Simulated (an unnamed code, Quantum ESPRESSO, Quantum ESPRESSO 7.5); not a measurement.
# Band offsets of the InSb/MgTe(110) superlattice, 5 + 5 layers, a = 6.443 Å

Wanted: the band alignment of the InSb/MgTe(110) superlattice, 5 + 5 layers, a = 6.443 Å.

Program: Quantum ESPRESSO 7.5. Level of theory: plane-wave DFT, LDA, GBRV ultrasoft pseudopotentials (cross-check by the unnamed code with PAW datasets). Results are calculated unless marked as measured.

## 1. Set-up

The cell holds 20 atoms: 5 In, 5 Sb, 5 Mg and 5 Te. Cell: a = 6.443 Å, b = 4.556 Å, c = 22.779 Å, α = 90.0°, β = 90.0°, γ = 90.0°. Regions: InSb, 10 atoms (5 In and 5 Sb); MgTe, 10 atoms (5 Mg and 5 Te). The structure's axis is c.

## 2. The superlattice in the unnamed code, atoms held

The atoms stay on the ideal cubic sites, so that each half of the superlattice is the very crystal whose bulk edges are computed below.

input.yaml

```yaml
crystal:
  lattice:
    - [6.443, 0.0, 0.0]
    - [0.0, 4.5558889912, 0.0]
    - [0.0, 0.0, 22.7794449559]
  atoms:
    - { symbol: In, position: [0.0, 0.0, 0.0] }
    - { symbol: Sb, position: [0.25, 0.5, 0.0] }
    - { symbol: In, position: [0.5, 0.5, 0.1] }
    - { symbol: Sb, position: [0.75, 0.0, 0.1] }
    - { symbol: In, position: [0.0, 0.0, 0.2] }
    - { symbol: Sb, position: [0.25, 0.5, 0.2] }
    - { symbol: In, position: [0.5, 0.5, 0.3] }
    - { symbol: Sb, position: [0.75, 0.0, 0.3] }
    - { symbol: In, position: [0.0, 0.0, 0.4] }
    - { symbol: Sb, position: [0.25, 0.5, 0.4] }
    - { symbol: Mg, position: [0.5, 0.5, 0.5] }
    - { symbol: Te, position: [0.75, 0.0, 0.5] }
    - { symbol: Mg, position: [0.0, 0.0, 0.6] }
    - { symbol: Te, position: [0.25, 0.5, 0.6] }
    - { symbol: Mg, position: [0.5, 0.5, 0.7] }
    - { symbol: Te, position: [0.75, 0.0, 0.7] }
    - { symbol: Mg, position: [0.0, 0.0, 0.8] }
    - { symbol: Te, position: [0.25, 0.5, 0.8] }
    - { symbol: Mg, position: [0.5, 0.5, 0.9] }
    - { symbol: Te, position: [0.75, 0.0, 0.9] }
kpoints:
  mp_grid: { grid: [6, 8, 1] }
hamiltonian:
  xc: lda
scf:
  occupations: { method: fermi_dirac, width: 0.02 }
  convergence: { dr2_threshold: 1.0e-08 }
output:
  eigenvalues: true
  write_potential: true
  write_density: true
  volumetric_format: npy
checkpoint:
  write: relax.run
  compress: false
  write_wavefunctions: false
```

On the command line:

```console
$ dft run input.yaml --threads 4 --pin off --max-ram 16384MiB --backend cpu --events-out ev --progress --plain --runs-dir out
```

Numbers of over 12 decimals in the logs are rounded to 6 here.

What it wrote:

```text
Engine: dft, aarch64-unknown-linux-gnu
Pseudopotentials: kind: paw
Pseudopotential: In, paw, valence charge 13, recommended cutoff 420 eV (normal), In.paw
Pseudopotential: Sb, paw, valence charge 15, recommended cutoff 420 eV (normal), Sb.paw
Pseudopotential: Mg, paw, valence charge 10, recommended cutoff 420 eV (normal), Mg.paw
Pseudopotential: Te, paw, valence charge 16, recommended cutoff 420 eV (normal), Te.paw
Functional definition: SPW92
  exchange = slater_x
  correlation = pw_c
Crystal: 20 atoms, lattice volume = 668.659 Å³
Basis set: ecut = 420 eV, 13087 PW (Γ)
Bands: 162, of which v1, the nominal top of the filled ones, is band 135 counted from 1 (134 counted from 0)
Symmetry: 4 space group operations
Space group: Pmm2 (ITA 25), of the structure as read, at distance tolerance 8.7e-5 Å
k-points: 20 of 48 (time reversal used)
Non-local potential: In, projectors of the file, l = 0: 2, l = 1: 2, l = 2: 2, l = 3: 2
Non-local potential: Sb, projectors of the file, l = 0: 2, l = 1: 2, l = 2: 2, l = 3: 2
Non-local potential: Mg, projectors of the file, l = 0: 3, l = 1: 2, l = 2: 1
Non-local potential: Te, projectors of the file, l = 0: 2, l = 1: 2, l = 2: 2, l = 3: 2
PAW form: soft (Blöchl's): semilocal exchange-correlation on the pseudo side does not see the compensation charge
PAW frozen core: In, regenerated for the run's functional, and the local potential with it (the file was generated under x = pbe(κ = 0.804, μ = 0.219515), c = pbe(β = 0.066725))
PAW frozen core: Sb, regenerated for the run's functional, and the local potential with it (the file was generated under x = pbe(κ = 0.804, μ = 0.219515), c = pbe(β = 0.066725))
PAW frozen core: Mg, regenerated for the run's functional, and the local potential with it (the file was generated under x = pbe(κ = 0.804, μ = 0.219515), c = pbe(β = 0.066725))
PAW frozen core: Te, regenerated for the run's functional, and the local potential with it (the file was generated under x = pbe(κ = 0.804, μ = 0.219515), c = pbe(β = 0.066725))
PAW one-centre angular grid: In, 590 points (default); XC on 64 Gauss nodes
PAW one-centre angular grid: Sb, 590 points (default); XC on 64 Gauss nodes
PAW one-centre angular grid: Mg, 110 points (default); XC on 64 Gauss nodes
PAW one-centre angular grid: Te, 590 points (default); XC on 64 Gauss nodes
Initial density: superposition of atomic densities (neutral atoms: chi_scale 0, normalization atom), corrected by the library's trained network
Initial wavefunctions: pseudopotential atomic-orbital guess
Functional: x = slater, c = lda
SCF iter   1: F=—  HF=-102617.746541 eV  |F-HF|=—  |Δ(HF+E_count)|=         —  Δρ=6.28e-3  dr2=3.07e-1  ethr=1.77e-3  ⟨swp⟩=6.5  Hψ=12124  notcnv=0  defer=157
preconditioner: auto → Resta (q_TF=auto, 2.346 Å⁻¹)  ε∞=3.0  [insulator: Δε(μ)=0.154 eV  Ē_g=11.641 eV  σ=0.020 eV  W_gap=0.96  n_scr=134 (ndim 8)  ℏωp=16.4 eV  f_vac=0.109  D(μ)=0.08/eV (n_scr^D=0)  ε∞_Penn≈3.0]
SCF iter   2: F=—  HF=-102617.676920 eV  |F-HF|=—  |Δ(HF+E_count)|=   6.96e-2  Δρ=2.61e-3  dr2=6.56e-2  ethr=1.14e-4  ⟨swp⟩=3.1  Hψ=5882  notcnv=0  defer=425
SCF iter   3: F=—  HF=-102617.668588 eV  |F-HF|=—  |Δ(HF+E_count)|=   8.33e-3  Δρ=1.24e-3  dr2=1.90e-2  ethr=2.43e-5  ⟨swp⟩=3.0  Hψ=4061  notcnv=0  defer=425
SCF iter   4: F=—  HF=-102617.666715 eV  |F-HF|=—  |Δ(HF+E_count)|=   1.87e-3  Δρ=3.70e-4  dr2=9.02e-4  ethr=7.05e-6  ⟨swp⟩=2.1  Hψ=3588  notcnv=0  defer=425
SCF iter   5: F=—  HF=-102617.666841 eV  |F-HF|=—  |Δ(HF+E_count)|=   1.26e-4  Δρ=6.96e-5  dr2=7.56e-5  ethr=3.34e-7  ⟨swp⟩=2.0  Hψ=4591  notcnv=0  defer=420
SCF iter   6: F=—  HF=-102617.666845 eV  |F-HF|=—  |Δ(HF+E_count)|=   4.39e-6  Δρ=2.64e-5  dr2=9.47e-6  ethr=2.80e-8  ⟨swp⟩=2.0  Hψ=4772  notcnv=0  defer=420
SCF iter   7: F=—  HF=-102617.666837 eV  |F-HF|=—  |Δ(HF+E_count)|=   7.67e-6  Δρ=8.43e-6  dr2=1.08e-6  ethr=3.51e-9  ⟨swp⟩=2.7  Hψ=5364  notcnv=0  defer=420
SCF iter   8: F=—  HF=-102617.666837 eV  |F-HF|=—  |Δ(HF+E_count)|=   2.79e-8  Δρ=2.56e-6  dr2=7.06e-8  ethr=4.01e-10  ⟨swp⟩=2.1  Hψ=4747  notcnv=0  defer=420
SCF iter   9: F=-102617.666837 eV  HF=-102617.666837 eV  |F-HF|=4.95e-10  |Δ(HF+E_count)|=   2.45e-8  Δρ=5.77e-7  dr2=3.27e-9  ethr=3.70e-12  ⟨swp⟩=11.4  Hψ=15483  notcnv=0
SCF 1 converged in 9 iterations: F = -102617.666837 eV  dr2 = 3.27e-9
  greatest PAW one-centre occupation: 1.000 electrons in one spin orbital (limit 2), on the Mg atom at site 18 (counted from 0), in its partial waves of l = 1
SCF converged after 9 iterations
Free energy (F): -102617.666837 eV
Harris-Foulkes:  -102617.666837 eV  (|F-HF|=4.95e-10)
Internal energy: -102617.666821 eV  (E = F + TS)
E sigma→0 (E₀):  -102617.666829 eV
Entropy (-TS):   -0.000017 eV (-0.001 meV/atom)
Fermi energy:    6.474997 eV
--- Per-component energies (eV) ---
  E_band       = -4679.677131
  E_kinetic    = 3556.154840
  E_local      = -32782.915137  (includes V_loc(G=0)·N_el)
  E_nonlocal   = 2647.699470
  E_hartree    = 14836.595371
  E_xc         = -2519.681560
  E_vxc        = -1703.372161  (∫ρ·V_xc dr)
  E_paw        = -66128.198054  (= ΣΔE_a)
  E_vpaw       = -6070.436084  (= ΣTr[D̂ρ^β])
  E_aug_tail   = -0.000911  (compensation charges beyond the density's cutoff)
  E_ewald      = -22235.683341
  E_core_change = 8.362502  (= ΣΔE_core)
  E_smearing   = -0.000017  (= −TS)
  E_closure    = 0.000000  (closes the sum)
  Σ components = -102617.666837   (vs F -102617.666837, Δ=0.00e0)
--- Band table (eV; the first three rows and the last of 20) ---
  k-point 0: bands = [... 131 lower, 5.9402, 6.0172, 6.0215, 6.3427, 6.6073, 7.6749, 7.7817, 7.8104, ... 23 higher]
  k-point 1: bands = [... 131 lower, 5.3952, 5.4117, 5.8893, 5.9624, 7.3503, 7.9044, 8.2853, 8.4676, ... 23 higher]
  k-point 2: bands = [... 131 lower, 4.9425, 4.9795, 5.2734, 5.8281, 7.7608, 8.0072, 8.1052, 8.3807, ... 23 higher]
  k-point 19: bands = [... 131 lower, 4.9313, 5.1693, 5.2957, 5.4308, 7.0484, 7.5470, 8.2250, 8.6842, ... 23 higher]
```

Wall time 1.8 min (4 threads of Arm Neoverse V1, shared host); peak memory 3.1 GiB; 6.9 min of CPU time.

Numbers from this step:

```
free energy         : -102617.6668 eV
Fermi energy        : 6.475 eV
gap by band count   : 0.2647 eV
symmetry operations : 4
```

## 3. Self-consistent run of bulk InSb

Each bulk is run alone at the common lattice constant, to place its band edges against its own mean potential.

Level of this step: plane-wave DFT, LDA, GBRV ultrasoft pseudopotentials (Quantum ESPRESSO 7.5).

System of this step: InSb, zinc blende at a = 6.443 Å. The structure is cubic, space group F-43m (No. 216). Conventional cell: a = 6.443 Å, b = 6.443 Å, c = 6.443 Å, α = 90.00°, β = 90.00°, γ = 90.00°. Nearest to In lie 4 Sb at 2.79 Å. Sb has 4 In at 2.79 Å nearest. Farther neighbours are not listed.

a.in

```
&control
  prefix = 'a'
  outdir = './out'
  pseudo_dir = './pseudo'
  calculation = 'scf'
  tprnfor = .true.
/
&system
  ibrav = 0
  nat = 4
  ntyp = 2
  ecutwfc = 40
  ecutrho = 200
  occupations = 'smearing'
  smearing = 'fd'
  degauss = 0.002
/
&electrons
  conv_thr = 1e-07
  mixing_beta = 0.5
  electron_maxstep = 120
/
ATOMIC_SPECIES
  In  114.8180  in_lda_v1.4.uspp.F.UPF
  Sb  121.7600  sb_lda_v1.4.uspp.F.UPF
CELL_PARAMETERS angstrom
  6.44300000000000 0.00000000000000 0.00000000000000
  0.00000000000000 4.55588899118492 0.00000000000000
  0.00000000000000 0.00000000000000 4.55588899118492
ATOMIC_POSITIONS crystal
  In  0.000000000000 0.000000000000 0.000000000000
  Sb  0.250000000000 0.500000000000 0.000000000000
  In  0.500000000000 0.500000000000 0.500000000000
  Sb  0.750000000000 0.000000000000 0.500000000000
K_POINTS automatic
  6 8 8 0 0 0
```

On the command line:

```console
$ OMP_NUM_THREADS=1 mpirun -n 4 pw.x -nk 4 -in a.in > a.out
```

What it wrote:

```text
Program PWSCF v.7.5 starts
[citation notice left out]

     Parallel version (MPI & OpenMP), running on       4 processor cores
     Number of MPI processes:                 4
     Threads/MPI process:                     1

     MPI processes distributed on     1 nodes
[...]
Current dimensions of program PWSCF are:
     Max number of different atomic species (ntypx) = 10
     Max number of k-points (npk) =  40000
     Max angular momentum in pseudopotentials (lmaxx) =  4
     Found identity + ( -0.5000 -0.5000 -0.5000) symmetry
     This is a supercell, fractional translations are disabled
     Message from routine setup:
     using ibrav=0 with symmetry is DISCOURAGED, use correct ibrav instead

     K-points division:     npool     =       4
     Subspace diagonalization in iterative solution of the eigenvalue problem:
     a serial algorithm will be used

     G-vector sticks info
     --------------------
     sticks:   dense  smooth     PW     G-vecs:    dense   smooth      PW
     Sum        1677    1335    405                43199    30837    4943

     Using Slab Decomposition

     bravais-lattice index     =            0
     lattice parameter (alat)  =      12.1755  a.u.
     unit-cell volume          =     902.4663 (a.u.)^3
     number of atoms/cell      =            4
     number of atomic types    =            2
     number of electrons       =        56.00
     number of Kohn-Sham states=           34
     kinetic-energy cutoff     =      40.0000  Ry
     charge density cutoff     =     200.0000  Ry
     scf convergence threshold =      1.0E-07
     mixing beta               =       0.5000
     number of iterations used =            8  plain     mixing
     Exchange-correlation=  SLA  PZ   NOGX NOGC
                           (   1   1   0   0   0   0   0)

     celldm(1)=  12.175505  celldm(2)=   0.000000  celldm(3)=   0.000000
     celldm(4)=   0.000000  celldm(5)=   0.000000  celldm(6)=   0.000000

     crystal axes: (cart. coord. in units of alat)
               a(1) = (   1.000000   0.000000   0.000000 )
               a(2) = (   0.000000   0.707107   0.000000 )
               a(3) = (   0.000000   0.000000   0.707107 )

     reciprocal axes: (cart. coord. in units 2 pi/alat)
               b(1) = (  1.000000  0.000000  0.000000 )
               b(2) = (  0.000000  1.414214  0.000000 )
               b(3) = (  0.000000  0.000000  1.414214 )

     PseudoPot. # 1 for In read from file:
     ./pseudo/in_lda_v1.4.uspp.F.UPF
     Pseudo is Ultrasoft + core correction, Zval = 13.0
     Generated by new atomic code, or converted to UPF format
     Using radial grid of  889 points,  6 beta functions with:
                l(1) =   0
                l(2) =   0
                l(3) =   1
                l(4) =   1
                l(5) =   2
                l(6) =   2
     Q(r) pseudized with  6 coefficients,  rinner =    1.400   1.400   1.400
                                                       1.400   1.400

     PseudoPot. # 2 for Sb read from file:
     ./pseudo/sb_lda_v1.4.uspp.F.UPF
     Pseudo is Ultrasoft + core correction, Zval = 15.0
     Generated by new atomic code, or converted to UPF format
     Using radial grid of  891 points,  6 beta functions with:
                l(1) =   0
                l(2) =   0
                l(3) =   1
                l(4) =   1
                l(5) =   2
                l(6) =   2
     Q(r) pseudized with  8 coefficients,  rinner =    1.350   1.350   1.350
                                                       1.350   1.350

     atomic species   valence    mass     pseudopotential
     In               13.00   114.81800     In( 1.00)
     Sb               15.00   121.76000     Sb( 1.00)

      8 Sym. Ops. (no inversion) found

   Cartesian axes

     site n.     atom                  positions (alat units)
         1        In     tau(   1) = (   0.0000000   0.0000000   0.0000000  )
         2        Sb     tau(   2) = (   0.2500000   0.3535534   0.0000000  )
         3        In     tau(   3) = (   0.5000000   0.3535534   0.3535534  )
         4        Sb     tau(   4) = (   0.7500000   0.0000000   0.3535534  )

     number of k points=    60  Fermi-Dirac smearing, width (Ry)=  0.0020
                       cart. coord. in units 2pi/alat
        k(    1) = (   0.0000000   0.0000000   0.0000000), wk =   0.0052083
        k(    2) = (   0.0000000   0.0000000   0.1767767), wk =   0.0208333
        k(    3) = (   0.0000000   0.0000000   0.3535534), wk =   0.0208333
        k(    4) = (   0.0000000   0.0000000   0.5303301), wk =   0.0208333
        k(    5) = (   0.0000000   0.0000000  -0.7071068), wk =   0.0104167
        k(    6) = (   0.0000000   0.1767767   0.1767767), wk =   0.0208333
        k(    7) = (   0.0000000   0.1767767   0.3535534), wk =   0.0416667
        k(    8) = (   0.0000000   0.1767767   0.5303301), wk =   0.0416667
        k(    9) = (   0.0000000   0.1767767  -0.7071068), wk =   0.0208333
        k(   10) = (   0.0000000   0.3535534   0.3535534), wk =   0.0208333
[...]
k(   60) = (  -0.5000000  -0.7071068  -0.7071068), wk =   0.0052083

     Dense  grid:    43199 G-vectors     FFT dimensions: (  60,  40,  40)

     Smooth grid:    30837 G-vectors     FFT dimensions: (  50,  36,  36)

     Initial potential from superposition of free atoms

     starting charge      51.0000, renormalised to      56.0000
     Starting wfcs are   36 randomized atomic wfcs

     Self-consistent Calculation

     iteration #  1     ecut=    40.00 Ry     beta= 0.50
     Davidson diagonalization with overlap
     ethr =  1.00E-02,  avg # of iterations =  5.0

     total energy              =    -632.84348795 Ry
     estimated scf accuracy    <       9.01794231 Ry

     iteration #  2     ecut=    40.00 Ry     beta= 0.50
[...]
total energy              =    -635.34459071 Ry
     estimated scf accuracy    <       0.24407415 Ry

     iteration #  3     ecut=    40.00 Ry     beta= 0.50
[...]
total energy              =    -635.38484369 Ry
     estimated scf accuracy    <       0.01624016 Ry

     iteration #  4     ecut=    40.00 Ry     beta= 0.50
[...]
total energy              =    -635.38526364 Ry
     estimated scf accuracy    <       0.00240261 Ry

     iteration #  5     ecut=    40.00 Ry     beta= 0.50
[...]
total energy              =    -635.38534629 Ry
     estimated scf accuracy    <       0.00009512 Ry

     iteration #  6     ecut=    40.00 Ry     beta= 0.50
[...]
total energy              =    -635.38537165 Ry
     estimated scf accuracy    <       0.00000750 Ry

     iteration #  7     ecut=    40.00 Ry     beta= 0.50
[...]
total energy              =    -635.38537359 Ry
     estimated scf accuracy    <       0.00000018 Ry

     iteration #  8     ecut=    40.00 Ry     beta= 0.50
[...]
total energy              =    -635.38537363 Ry
     estimated scf accuracy    <       0.00000011 Ry

     iteration #  9     ecut=    40.00 Ry     beta= 0.50
[...]
End of self-consistent calculation

          k = 0.0000 0.0000 0.0000 (  3881 PWs)   bands (ev):

   -21.1798 -21.1787 -21.1787 -21.1780 -21.1763 -21.1763 -21.1610 -21.1604
   -21.1594 -21.1575  -7.2893  -7.1970  -7.1970  -7.1968  -7.1473  -7.1473
    -7.1288  -7.1057  -7.1053  -7.0981  -3.5672  -1.5335   1.2912   5.0177
     5.0177   7.0100   7.3490   7.3497   7.3497   8.5831   8.5998  10.2779
    10.2779  10.2779

          k = 0.0000 0.0000 0.1768 (  3857 PWs)   bands (ev):

   -21.1795 -21.1787 -21.1786 -21.1778 -21.1765 -21.1764 -21.1608 -21.1603
   -21.1594 -21.1576  -7.2856  -7.2034  -7.1951  -7.1934  -7.1510  -7.1489
    -7.1253  -7.1060  -7.1056  -7.0991  -3.4696  -1.5271   1.3225   4.6252
     5.1090   5.7816   6.9906   7.2869   8.2310   8.6670   9.3698  10.3043
    10.3750  10.7540

          k = 0.0000 0.0000 0.3536 (  3869 PWs)   bands (ev):

   -21.1788 -21.1787 -21.1783 -21.1774 -21.1771 -21.1767 -21.1605 -21.1600
   -21.1593 -21.1580  -7.2769  -7.2194  -7.1895  -7.1855  -7.1589  -7.1542
    -7.1186  -7.1076  -7.1054  -7.1023  -3.1869  -1.5718   1.4275   4.1281
     4.4125   5.3722   6.1612   7.0812   8.7974   8.8774  10.5782  10.6690
    11.0039  11.6486

          k = 0.0000 0.0000 0.5303 (  3846 PWs)   bands (ev):

   -21.1787 -21.1780 -21.1780 -21.1777 -21.1772 -21.1771 -21.1601 -21.1598
   -21.1592 -21.1584  -7.2662  -7.2378  -7.1812  -7.1770  -7.1657  -7.1619
    -7.1115  -7.1087  -7.1059  -7.1051  -2.7542  -1.8057   1.7046   3.2212
     4.0867   5.2564   5.7738   6.7202   9.1527   9.1677  11.1528  11.1662
    11.8404  12.0317

          k = 0.0000 0.0000-0.7071 (  3846 PWs)   bands (ev):

   -21.1784 -21.1784 -21.1775 -21.1775 -21.1773 -21.1773 -21.1598 -21.1598
   -21.1589 -21.1589  -7.2538  -7.2537  -7.1716  -7.1715  -7.1710  -7.1710
    -7.1083  -7.1082  -7.1067  -7.1067  -2.2478  -2.2478   2.2973   2.2973
     4.5127   4.5127   6.2528   6.2528   9.3139   9.3139  11.7502  11.7502
    11.8681  11.8681

          k = 0.0000 0.1768 0.1768 (  3865 PWs)   bands (ev):

   -21.1792 -21.1789 -21.1783 -21.1776 -21.1769 -21.1763 -21.1607 -21.1602
   -21.1594 -21.1578  -7.2827  -7.2124  -7.1901  -7.1900  -7.1545  -7.1498
    -7.1227  -7.1080  -7.1046  -7.1003  -3.3727  -1.5139   1.3444   4.6824
     4.7463   5.3263   6.7671   6.7677   8.8880   9.4411   9.4506   9.7328
    11.0941  11.0942

[...]
the Fermi energy is     7.3748 ev

!    total energy              =    -635.38537363 Ry
     estimated scf accuracy    <       0.00000001 Ry
     smearing contrib. (-TS)   =      -0.00002540 Ry
     internal energy E=F+TS    =    -635.38534823 Ry

     The total energy is F=E-TS. E is the sum of the following terms:
     one-electron contribution =    -319.01252196 Ry
     hartree contribution      =     192.97673758 Ry
     xc contribution           =    -161.24234162 Ry
     ewald contribution        =    -348.10722222 Ry

     convergence has been achieved in   9 iterations

     Forces acting on atoms (cartesian axes, Ry/au):

     atom    1 type  1   force =     0.00000000    0.00000000    0.00000000
     atom    2 type  2   force =    -0.00002021    0.00000000    0.00000000
     atom    3 type  1   force =     0.00000000    0.00000000    0.00000000
     atom    4 type  2   force =     0.00002021    0.00000000    0.00000000

     Total force =     0.000029     Total SCF correction =     0.000047
     SCF correction compared to forces is large: reduce conv_thr to get better values

[...]
=------------------------------------------------------------------------------=
   JOB DONE.
=------------------------------------------------------------------------------=
```

Read from the output:

| Quantity | Value |
| --- | --- |
| free energy | -8644.8584 eV |
| energy at zero smearing | -8644.8582 eV |
| Fermi energy | 7.375 eV |

The run needed 9 iterations to bring the estimated error under 1e-07 Ry.

[end of part 1 of 7]

[Logs are printed without paths, hosts, clocks, repeated set-up lines and the standing remarks that a program may print on its own settings, such as how far it seeks lower states.]

[Hosts, paths, dates, database ids (printed as entryN), source tags and the programs' standing remarks are cut or masked in the printed files.]

[Maps of the electrostatic potential energy from the unnamed code leave out the sawtooth potential of an applied field or a dipole correction, so their vacuum need not be flat; planar profiles and work functions include it.]
